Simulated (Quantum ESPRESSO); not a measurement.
**YSb (invented, zincblende type): deformation potentials from strained cells**

Wanted: volume and shear deformation potentials of YSb (invented, zincblende type), with elastic constants from the same runs. The cell was relaxed beforehand at this level; its volume lies 25.5 % under that of the starting entry.

Program: Quantum ESPRESSO 7.5. Level of theory: DFT PBE, scalar-relativistic, plane waves, SSSP efficiency pseudopotentials. Results are calculated unless marked as measured.

## 1. Starting point

It takes space group F-43m (No. 216, cubic). Conventional cell: a = 6.950 Å, b = 6.950 Å, c = 6.950 Å, α = 90.00°, β = 90.00°, γ = 90.00°. Nearest to Y lie 4 Sb at 3.01 Å. Sb has 4 Y at 3.01 Å nearest. Farther neighbours are not listed.

## 2. Ground state

The self-consistent density of the unstrained cell, on which its band runs build.

Input file scf.in:

```
&CONTROL
  calculation = 'scf'
  prefix      = 'x'
  outdir      = './tmp'
  pseudo_dir  = './pseudo'
  tprnfor     = .true.
  tstress     = .true.
/
&SYSTEM
  ibrav       = 0
  nat         = 2
  ntyp        = 2
  ecutwfc     = 45.0
  ecutrho     = 360.0
  occupations = 'fixed'
  nbnd        = 15
/
&ELECTRONS
  conv_thr         = 1.0d-12
  mixing_beta      = 0.7
  electron_maxstep = 100
/
ATOMIC_SPECIES
 Y      88.9058  Y.upf
 Sb    121.7600  Sb.upf
CELL_PARAMETERS angstrom
     0.000000000    3.474765714    3.474765714
     3.474765714    0.000000000    3.474765714
     3.474765714    3.474765714    0.000000000
ATOMIC_POSITIONS crystal
 Y      0.000000000   0.000000000   0.000000000
 Sb     0.250000000   0.250000000   0.250000000
K_POINTS automatic
 6 6 6 0 0 0
```

On the command line:

```
OMP_NUM_THREADS=1 mpirun -n 4 pw.x -nk 4 -in scf.in > scf.out
```

What it wrote:

```text
Program PWSCF v.7.5

     This program is part of the open-source Quantum ESPRESSO suite
     for quantum simulation of materials; please cite
         "P. Giannozzi et al., J. Phys.:Condens. Matter 21 395502 (2009);
         "P. Giannozzi et al., J. Phys.:Condens. Matter 29 465901 (2017);
         "P. Giannozzi et al., J. Chem. Phys. 152 154105 (2020);
     in publications or presentations arising from this work. More details at

     Message from routine setup:
[...]
Computing stress (Cartesian axis) and pressure

     negative rho (up, down):  4.255E-02 0.000E+00
          total   stress  (Ry/bohr**3)                   (kbar)     P=       -1.17
  -0.00000793  -0.00000000  -0.00000000           -1.17       -0.00       -0.00
  -0.00000000  -0.00000793   0.00000000           -0.00       -1.17        0.00
  -0.00000000   0.00000000  -0.00000793           -0.00        0.00       -1.17

     Writing all to output data dir ./tmp/x.save/ :
     XML data file, charge density, pseudopotentials, collected wavefunctions

   JOB DONE.
[key lines of the parts left out:]
!    total energy              =    -272.54481300 Ry
convergence has been achieved in  15 iterations
```

Run time: 7.1 s. Hardware: 4 MPI ranks of AMD EPYC 9R45 (Zen 5), shared host; peak memory 0.14 GiB; 27 s of CPU time.

Numbers from this step:

- free energy: -3708.1611 eV
- energy per atom: -1854.0805 eV
- volume per atom: 41.95 Å³
- pressure: -0.1170 GPa
- gap on the ground-state mesh: 1.469 eV

At this level the gap is 1.47 eV on the k-mesh of the self-consistent run, which can miss the band edges.

## 3. Effective masses

Central differences along 13 directions give the curvature at each extremum. Two step lengths are used, which the caption names.

Input file bands.in:

```
&CONTROL
  verbosity = 'high'
  calculation = 'bands'
  prefix      = 'x'
  outdir      = './tmp'
  pseudo_dir  = './pseudo'
/
&SYSTEM
  nbnd = 21
  ibrav       = 0
  nat         = 2
  ntyp        = 2
  ecutwfc     = 45.0
  ecutrho     = 360.0
  occupations = 'fixed'
/
&ELECTRONS
  diago_full_acc = .true.
  diago_thr_init = 1.0d-9
  conv_thr         = 1.0d-12
  mixing_beta      = 0.7
  electron_maxstep = 100
/
ATOMIC_SPECIES
 Y      88.9058  Y.upf
 Sb    121.7600  Sb.upf
CELL_PARAMETERS angstrom
     0.000000000    3.474765714    3.474765714
     3.474765714    0.000000000    3.474765714
     3.474765714    3.474765714    0.000000000
ATOMIC_POSITIONS crystal
 Y      0.000000000   0.000000000   0.000000000
 Sb     0.250000000   0.250000000   0.250000000
K_POINTS crystal
 106
   0.000000000 -0.500000000 -0.500000000 1
   0.000000000 -0.477878954 -0.477878954 1
   0.022121046 -0.500000000 -0.477878954 1
   0.022121046 -0.477878954 -0.500000000 1
   0.015641941 -0.484358059 -0.468716117 1
  -0.015641941 -0.484358059 -0.500000000 1
   0.015641941 -0.468716117 -0.484358059 1
  -0.015641941 -0.500000000 -0.484358059 1
      [... 98 more points cut here ...]
```

On the command line:

```
OMP_NUM_THREADS=1 mpirun -n 4 pw.x -nk 4 -in bands.in > bands.out
```

What it wrote:

```text
[banner, memory and clock lines left out]
Program PWSCF v.7.5

     Atomic positions and unit cell read from directory:
     ./tmp/x.save/

     Message from routine setup:
     using ibrav=0 with symmetry is DISCOURAGED, use correct ibrav instead

     G-vector sticks info

     bravais-lattice index     =            0
     lattice parameter (alat)  =       9.2862  a.u.
     unit-cell volume          =     566.2434 (a.u.)^3
     number of atoms/cell      =            2
     number of atomic types    =            2
     number of electrons       =        26.00
[...]
8.7732   8.7732  12.0825  12.7923  14.8346

          k =-0.7071 0.0313 0.0000 (  2884 PWs)   bands (ev):

[...]
8.7659   8.7983  12.1119  12.7956  14.8225

          k =-0.7071 0.0000 0.0313 (  2884 PWs)   bands (ev):

[...]
8.7659   8.7983  12.1119  12.7956  14.8225

     [... levels at further points cut ...]
          k =-0.6710-0.0361-0.0361 (  2899 PWs)   bands (ev):

   -37.1494 -21.4822 -21.4821 -21.4773 -21.4632 -21.4617 -17.1436 -17.1186
   -17.1181  -1.9439   3.4478   5.2056   5.2408   6.7275   7.9234   8.5494
     8.8217   8.8290  12.0841  12.7929  14.7630

     XML data file, pseudopotentials, collected wavefunctions
```

Elapsed: 6.5 s, on 4 MPI ranks; peak memory 0.12 GiB.

Numbers from this step:

* gap: 1.468 eV
* least direct gap at the extrema: 1.468 eV

Principal masses from central differences at 0.008 and 0.03 1/Å; none where several bands meet, where no mass tensor could be fitted or where the gap at the point is too small for a parabola; 0.04 and 0.08 1/Å away from Γ, extrapolated to zero step, since the plane-wave count jumps with k. Band extrema:

```tsv
band	point	k1	k2	k3	valleys in the zone	degeneracy	E - E_VBM (eV)	direct gap there (eV)	m1 (m_e)	m2 (m_e)	m3 (m_e)	DOS mass of one valley (m_e)	conductivity mass (m_e)	non-parabolicity (1/eV)
conduction	X	0	-0.5	-0.5	3	1	1.468	1.468	2.24	3.67	3.67	3.12	3.03	-
valence	X	0	-0.5	-0.5	3	2	0	1.468	-	-	-	-	-	-
```

The refined gap is 1.468 eV, within a few meV of the value on the ground-state mesh. Spin–orbit coupling is left out, and with these heavy atoms it can move the edges and change the masses.

## 4. Ground state of the strained cell: uniform, +1 %

Uniform scaling of the cell gives the volume potentials and the stiffness against it.

The cell differs from the one that the last finished run ended in (a 4.914 → 4.963 Å, b 4.914 → 4.963 Å, c 4.914 → 4.963 Å).

scf.in: that of step 2 with these lines changed.

```diff
@@ -18,3 +18,3 @@
 &ELECTRONS
-  conv_thr         = 1.0d-12
+  conv_thr         = 1.0d-10
   mixing_beta      = 0.7
@@ -26,5 +26,5 @@
 CELL_PARAMETERS angstrom
-     0.000000000    3.474765714    3.474765714
-     3.474765714    0.000000000    3.474765714
-     3.474765714    3.474765714    0.000000000
+     0.000000000    3.509513371    3.509513371
+     3.509513371    0.000000000    3.509513371
+     3.509513371    3.509513371    0.000000000
 ATOMIC_POSITIONS crystal
```

On the command line:

```
OMP_NUM_THREADS=1 mpirun -n 4 pw.x -nk 4 -in scf.in > scf.out
```

What it wrote:

```text
[banner, memory and clock lines left out]
Program PWSCF v.7.5

     Message from routine setup:
     using ibrav=0 with symmetry is DISCOURAGED, use correct ibrav instead

     G-vector sticks info

     bravais-lattice index     =            0
     lattice parameter (alat)  =       9.3791  a.u.
     unit-cell volume          =     583.4012 (a.u.)^3
     number of atoms/cell      =            2
     number of atomic types    =            2
     number of electrons       =        26.00
[...]
Total force =     0.000000     Total SCF correction =     0.000000

     Computing stress (Cartesian axis) and pressure

     negative rho (up, down):  4.290E-02 0.000E+00
          total   stress  (Ry/bohr**3)                   (kbar)     P=      -11.71
  -0.00007963  -0.00000000  -0.00000000          -11.71       -0.00       -0.00
  -0.00000000  -0.00007963  -0.00000000           -0.00      -11.71       -0.00
  -0.00000000  -0.00000000  -0.00007963           -0.00       -0.00      -11.71

     XML data file, charge density, pseudopotentials, collected wavefunctions
[key lines of the parts left out:]
!    total energy              =    -272.54417868 Ry
convergence has been achieved in  20 iterations
```

Run time: 9.1 s. Hardware: 4 MPI ranks; peak memory 0.25 GiB; 35 s of CPU time.

The run ends at a pressure of -1.17 GPa.

## 5. Strained cell: uniform, +1 %

The levels at the band extrema in this cell.

Input file bands.in:

```
&CONTROL
  verbosity = 'high'
  calculation = 'bands'
  prefix      = 'x'
  outdir      = './tmp'
  pseudo_dir  = './pseudo'
/
&SYSTEM
  nbnd = 20
  ibrav       = 0
  nat         = 2
  ntyp        = 2
  ecutwfc     = 45.0
  ecutrho     = 360.0
  occupations = 'fixed'
/
&ELECTRONS
  diago_full_acc = .true.
  diago_thr_init = 1.0d-9
  conv_thr         = 1.0d-10
  mixing_beta      = 0.7
  electron_maxstep = 100
/
ATOMIC_SPECIES
 Y      88.9058  Y.upf
 Sb    121.7600  Sb.upf
CELL_PARAMETERS angstrom
     0.000000000    3.509513371    3.509513371
     3.509513371    0.000000000    3.509513371
     3.509513371    3.509513371    0.000000000
ATOMIC_POSITIONS crystal
 Y      0.000000000   0.000000000   0.000000000
 Sb     0.250000000   0.250000000   0.250000000
K_POINTS crystal
 6
   0.000000000  0.500000000  0.500000000 1
   0.500000000  0.000000000  0.500000000 1
   0.500000000  0.500000000  0.000000000 1
   0.000000000  0.500000000  0.500000000 1
   0.500000000  0.000000000  0.500000000 1
   0.500000000  0.500000000  0.000000000 1
```

On the command line:

```
OMP_NUM_THREADS=1 mpirun -n 4 pw.x -nk 4 -in bands.in > bands.out
```

What it wrote:

```text
[banner, memory and clock lines left out]
Program PWSCF v.7.5

     Atomic positions and unit cell read from directory:
     ./tmp/x.save/

     Message from routine setup:
     using ibrav=0 with symmetry is DISCOURAGED, use correct ibrav instead

     G-vector sticks info

     bravais-lattice index     =            0
     lattice parameter (alat)  =       9.3791  a.u.
     unit-cell volume          =     583.4012 (a.u.)^3
     number of atoms/cell      =            2
     number of atomic types    =            2
     number of electrons       =        26.00
[...]
8.4240   8.4240  11.6217  12.3580

          k = 0.0000 0.0000 0.7071 (  2954 PWs)   bands (ev):

[...]
8.4240   8.4240  11.6217  12.3580

          k = 0.7071 0.0000 0.0000 (  2954 PWs)   bands (ev):

[...]
8.4240   8.4240  11.6217  12.3580

     [... levels at further points cut ...]
          k = 0.0000 0.0000 0.7071 (  2954 PWs)   bands (ev):

   -37.5172 -21.7497 -21.7497 -21.7456 -21.7326 -21.7313 -17.4968 -17.4750
   -17.4750  -2.1841   3.2161   4.9748   4.9748   6.4704   7.5707   8.2643
     8.4240   8.4240  11.6217  12.3580

     XML data file, pseudopotentials, collected wavefunctions
```

The job ended after 2.1 s (4 MPI ranks; peak memory 0.25 GiB).

From the highest filled level of the list; bands 1 to 13 are filled. Levels at the listed points:

```tsv
k1	k2	k3	band 11 (eV)	band 12 (eV)	band 13 (eV)	band 14 (eV)	band 15 (eV)	band 16 (eV)
0	0.5	0.5	-1.759	0	0	1.496	2.596	3.289
0.5	0	0.5	-1.759	0	0	1.496	2.596	3.289
0.5	0.5	0	-1.759	0	0	1.496	2.596	3.289
0	0.5	0.5	-1.759	0	0	1.496	2.596	3.289
0.5	0	0.5	-1.759	0	0	1.496	2.596	3.289
0.5	0.5	0	-1.759	0	0	1.496	2.596	3.289
```

## 6. Ground state of the strained cell: uniform, -1 %

The opposite sign, so that central differences cancel the even orders.

The cell differs from the one that the last finished run ended in (a 4.963 → 4.865 Å, b 4.963 → 4.865 Å, c 4.963 → 4.865 Å).

scf.in: that of step 4 with these lines changed.

```diff
@@ -26,5 +26,5 @@
 CELL_PARAMETERS angstrom
-     0.000000000    3.509513371    3.509513371
-     3.509513371    0.000000000    3.509513371
-     3.509513371    3.509513371    0.000000000
+     0.000000000    3.440018057    3.440018057
+     3.440018057    0.000000000    3.440018057
+     3.440018057    3.440018057    0.000000000
 ATOMIC_POSITIONS crystal
```

On the command line:

```
OMP_NUM_THREADS=1 mpirun -n 4 pw.x -nk 4 -in scf.in > scf.out
```

What it wrote:

```text
[banner, memory and clock lines left out]
Program PWSCF v.7.5

     Message from routine setup:
     using ibrav=0 with symmetry is DISCOURAGED, use correct ibrav instead

     G-vector sticks info

     bravais-lattice index     =            0
     lattice parameter (alat)  =       9.1934  a.u.
     unit-cell volume          =     549.4254 (a.u.)^3
     number of atoms/cell      =            2
     number of atomic types    =            2
     number of electrons       =        26.00
[...]
Total force =     0.000000     Total SCF correction =     0.000000

     Computing stress (Cartesian axis) and pressure

     negative rho (up, down):  4.257E-02 0.000E+00
          total   stress  (Ry/bohr**3)                   (kbar)     P=       10.81
   0.00007346   0.00000000   0.00000000           10.81        0.00        0.00
   0.00000000   0.00007346   0.00000000            0.00       10.81        0.00
   0.00000000   0.00000000   0.00007346            0.00        0.00       10.81

     XML data file, charge density, pseudopotentials, collected wavefunctions
[key lines of the parts left out:]
!    total energy              =    -272.54413071 Ry
convergence has been achieved in  13 iterations
```

It took 6.4 s on 4 MPI ranks; peak memory 0.25 GiB; 25 s of CPU time.

The run ends at a pressure of 1.08 GPa.

## 7. Strained cell: uniform, -1 %

bands.in: that of step 5 with these lines changed.

```diff
@@ -27,5 +27,5 @@
 CELL_PARAMETERS angstrom
-     0.000000000    3.509513371    3.509513371
-     3.509513371    0.000000000    3.509513371
-     3.509513371    3.509513371    0.000000000
+     0.000000000    3.440018057    3.440018057
+     3.440018057    0.000000000    3.440018057
+     3.440018057    3.440018057    0.000000000
 ATOMIC_POSITIONS crystal
```

On the command line:

```
OMP_NUM_THREADS=1 mpirun -n 4 pw.x -nk 4 -in bands.in > bands.out
```

What it wrote:

```text
[banner, memory and clock lines left out]
Program PWSCF v.7.5

     Atomic positions and unit cell read from directory:
     ./tmp/x.save/

     Message from routine setup:
     using ibrav=0 with symmetry is DISCOURAGED, use correct ibrav instead

     G-vector sticks info

     bravais-lattice index     =            0
     lattice parameter (alat)  =       9.1934  a.u.
     unit-cell volume          =     549.4254 (a.u.)^3
     number of atoms/cell      =            2
     number of atomic types    =            2
     number of electrons       =        26.00
[...]
9.1115   9.1115  12.6137  13.2430

          k = 0.0000 0.0000 0.7071 (  2778 PWs)   bands (ev):

[...]
9.1115   9.1115  12.6137  13.2430

          k = 0.7071 0.0000 0.0000 (  2778 PWs)   bands (ev):

[...]
9.1115   9.1115  12.6137  13.2430

     [... levels at further points cut ...]
          k = 0.0000 0.0000 0.7071 (  2778 PWs)   bands (ev):

   -36.7704 -21.2067 -21.2067 -21.2011 -21.1858 -21.1839 -16.7812 -16.7513
   -16.7513  -1.6833   3.6472   5.5363   5.5363   6.9737   8.2414   8.9462
     9.1115   9.1115  12.6137  13.2430

     XML data file, pseudopotentials, collected wavefunctions
```

Wall time 2.2 s (4 MPI ranks); peak memory 0.25 GiB; 7.9 s of CPU time.

From the highest filled level of the list; bands 1 to 13 are filled. Levels at the listed points:

```tsv
k1	k2	k3	band 11 (eV)	band 12 (eV)	band 13 (eV)	band 14 (eV)	band 15 (eV)	band 16 (eV)
0	0.5	0.5	-1.889	0	0	1.437	2.705	3.41
0.5	0	0.5	-1.889	0	0	1.437	2.705	3.41
0.5	0.5	0	-1.889	0	0	1.437	2.705	3.41
0	0.5	0.5	-1.889	0	0	1.437	2.705	3.41
0.5	0	0.5	-1.889	0	0	1.437	2.705	3.41
0.5	0.5	0	-1.889	0	0	1.437	2.705	3.41
```

## 8. Ground state of the strained cell: along z, +1 %

A stretch along z lowers the symmetry: it can split degenerate edges and shift valleys on the z axis against those on x and y.

The cell differs from the one that the last finished run ended in (a 4.865 → 4.939 Å, b 4.865 → 4.939 Å, c 4.865 → 4.914 Å, γ 60.0 → 59.7°).

scf.in: that of step 6 with these lines changed.

```diff
@@ -26,5 +26,5 @@
 CELL_PARAMETERS angstrom
-     0.000000000    3.440018057    3.440018057
-     3.440018057    0.000000000    3.440018057
-     3.440018057    3.440018057    0.000000000
+     0.000000000    3.474765714    3.509513371
+     3.474765714    0.000000000    3.509513371
+     3.474765714    3.474765714    0.000000000
 ATOMIC_POSITIONS crystal
```

On the command line:

```
OMP_NUM_THREADS=1 mpirun -n 4 pw.x -nk 4 -in scf.in > scf.out
```

What it wrote:

```text
[banner, memory and clock lines left out]
Program PWSCF v.7.5

     Message from routine setup:
     using ibrav=0 with symmetry is DISCOURAGED, use correct ibrav instead

     G-vector sticks info

     bravais-lattice index     =            0
     lattice parameter (alat)  =       9.3328  a.u.
     unit-cell volume          =     571.9059 (a.u.)^3
     number of atoms/cell      =            2
     number of atomic types    =            2
     number of electrons       =        26.00
[...]
Total force =     0.000000     Total SCF correction =     0.000000

     Computing stress (Cartesian axis) and pressure

     negative rho (up, down):  4.267E-02 0.000E+00
          total   stress  (Ry/bohr**3)                   (kbar)     P=       -4.84
  -0.00003171   0.00000000   0.00000000           -4.66        0.00        0.00
  -0.00000000  -0.00003171  -0.00000000           -0.00       -4.66       -0.00
   0.00000000  -0.00000000  -0.00003530            0.00       -0.00       -5.19

     XML data file, charge density, pseudopotentials, collected wavefunctions
[key lines of the parts left out:]
!    total energy              =    -272.54473511 Ry
convergence has been achieved in  13 iterations
```

Elapsed: 7.8 s, on 4 MPI ranks; peak memory 0.25 GiB; 30 s of CPU time.

The run ends at a pressure of -0.48 GPa.

## 9. Strained cell: along z, +1 %

bands.in: that of step 7 with these lines changed.

```diff
@@ -27,5 +27,5 @@
 CELL_PARAMETERS angstrom
-     0.000000000    3.440018057    3.440018057
-     3.440018057    0.000000000    3.440018057
-     3.440018057    3.440018057    0.000000000
+     0.000000000    3.474765714    3.509513371
+     3.474765714    0.000000000    3.509513371
+     3.474765714    3.474765714    0.000000000
 ATOMIC_POSITIONS crystal
```

On the command line:

```
OMP_NUM_THREADS=1 mpirun -n 4 pw.x -nk 4 -in bands.in > bands.out
```

What it wrote:

```text
[banner, memory and clock lines left out]
Program PWSCF v.7.5

     Atomic positions and unit cell read from directory:
     ./tmp/x.save/

     Message from routine setup:
     using ibrav=0 with symmetry is DISCOURAGED, use correct ibrav instead

     G-vector sticks info

     bravais-lattice index     =            0
     lattice parameter (alat)  =       9.3328  a.u.
     unit-cell volume          =     571.9059 (a.u.)^3
     number of atoms/cell      =            2
     number of atomic types    =            2
     number of electrons       =        26.00
[...]
8.6491   8.6511  11.9383  12.6386

          k = 0.0000 0.0000 0.7036 (  2922 PWs)   bands (ev):

[...]
8.6457   8.6457  11.9546  12.6681

          k = 0.7107 0.0000 0.0000 (  2910 PWs)   bands (ev):

[...]
8.6491   8.6511  11.9383  12.6386

     [... levels at further points cut ...]
          k = 0.0000 0.0000 0.7036 (  2922 PWs)   bands (ev):

   -37.2731 -21.5719 -21.5719 -21.5670 -21.5535 -21.5520 -17.2597 -17.2394
   -17.2394  -2.0247   3.3399   5.1793   5.1793   6.6215   7.7857   8.4889
     8.6457   8.6457  11.9546  12.6681

     XML data file, pseudopotentials, collected wavefunctions
```

Run time: 2.3 s. Hardware: 4 MPI ranks; peak memory 0.25 GiB.

From the highest filled level of the list; bands 1 to 13 are filled. Levels at the listed points:

```tsv
k1	k2	k3	band 11 (eV)	band 12 (eV)	band 13 (eV)	band 14 (eV)	band 15 (eV)	band 16 (eV)
0	0.5	0.5	-1.815	-0.041	-0.0264	1.462	2.61	3.308
0.5	0	0.5	-1.815	-0.041	-0.0264	1.462	2.61	3.308
0.5	0.5	0	-1.839	0	0	1.442	2.606	3.31
0	0.5	0.5	-1.815	-0.041	-0.0264	1.462	2.61	3.308
0.5	0	0.5	-1.815	-0.041	-0.0264	1.462	2.61	3.308
0.5	0.5	0	-1.839	0	0	1.442	2.606	3.31
```

[end of part 1 of 2]

[Launcher and loader lines and one remark on files are left out of these logs.]

[Logs are printed without paths, hosts, clocks, repeated set-up lines and the standing remarks that a program may print on its own settings, such as how far it seeks lower states.]

[Hosts, paths, dates, database ids (printed as entryN), source tags and the programs' standing remarks are cut or masked in the printed files.]
